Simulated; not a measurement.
# Ti2CO2 monolayer: heat capacity C_V against temperature, fitted and tested on a withheld row

System: Ti2CO2 monolayer, 1 C, 2 Ti and 2 O in the cell. Cell as run: a = 2.977, b = 2.977, c = 32.600 Å, angles 90.0, 90.0, 120.0°, 5 atoms. From the study “Lattice dynamics of Ti2CO2 monolayer”.

Method: DFT LDA, scalar-relativistic, plane waves, PAW. Settings shared by all rows: cutoff 420 eV, 20×20×1 k-mesh, 4×4×1 q-mesh, fixed occupations. This run has no spin polarisation, although Ti can carry a moment. Values taken over the cell's volume include its vacuum. The program's warnings: phonon interpolation lacks quadrupole term and symmetry narrowed by fft grid. Without the field, the optical modes at Γ span 143 to 782 cm⁻¹. In a sheet or slab the interpolated bending branch near Γ is rough, since the rotational sum rule isn't imposed. The starting cell was built on a prototype and not taken from a measurement. These are harmonic frequencies at zero temperature: anharmonic shifts, linewidths and thermal expansion are left out.

Harmonic thermodynamic functions per atom, from the density of states. Interpolated from a 4×4×1 q mesh.

Results; the value marked ? is withheld:

| temperature (K) | heat capacity C_V (J/mol-atom/K) |
| --- | --- |
| 0 | 0.00 |
| 100 | 5.13 |
| 200 | 12.99 |
| 300 | 17.80 |
| 400 | 20.38 |
| 500 | 21.82 |
| 600 | 22.69 |
| 700 | 23.25 |
| 800 | ? |
| 900 | 23.89 |
| 1000 | 24.08 |

What heat capacity C_V should the row at temperature = 800 K hold? Fit a suitable law to the other rows.

**Law.** At high temperature the harmonic heat capacity approaches 3R as C_V = 3R (1 − Θ²/20T²), a straight line in 1/T², with Θ the second-moment Debye temperature. Only rows above 0.85 × 3R are used. In symbols, C_V = c0 + c1 (10⁴/T²), with heat capacity C_V in J/mol-atom/K.

**Fit.** Least squares on 5 rows: the means are 0.0221064 for 10⁴/T² and 23.146 for the value; the sums about the means are Sxx = 5.9706e-4 and Sxy = -0.0450589. So c1 = Sxy/Sxx = -75.4676 and c0 = 23.146 − c1 × 0.0221064 = 24.8143.

| temperature (K) | 10⁴/T² | computed | fit | computed − fit |
| --- | --- | --- | --- | --- |
| 500 | 0.04 | 21.82 | 21.796 | 0.024 |
| 600 | 0.027778 | 22.69 | 22.718 | -0.028 |
| 700 | 0.020408 | 23.25 | 23.274 | -0.024 |
| 900 | 0.012346 | 23.89 | 23.883 | 0.007 |
| 1000 | 0.01 | 24.08 | 24.060 | 0.020 |

The intercept, 24.81, stands against 3R = 24.94 J/(mol K). From the slope, Θ = √(−20 × 10⁴ c1 / c0) = 780 K. The 1/T⁴ term that the line leaves out flattens the slope, so this Θ is somewhat low.

**Prediction.** At temperature = 800 K, 10⁴/T² = 0.015625, so the law predicts 23.635 J/mol-atom/K. The computed value is 23.63 J/mol-atom/K, within one unit of its last digit of the prediction. The row lies between fitted rows, so this is an interpolation. The miss is of the size of the rounding of the printed values.

Measured cost: 30 min on 4 threads of Arm Neoverse V1, shared host (DFPT phonons, LDA, Ti2CO2, 5 atoms, k-mesh 20×20×1, cutoff 420 eV, q-mesh 4×4×1).

[Hosts, paths, dates, database ids (printed as entryN), source tags and the programs' standing remarks are cut or masked in the printed files.]
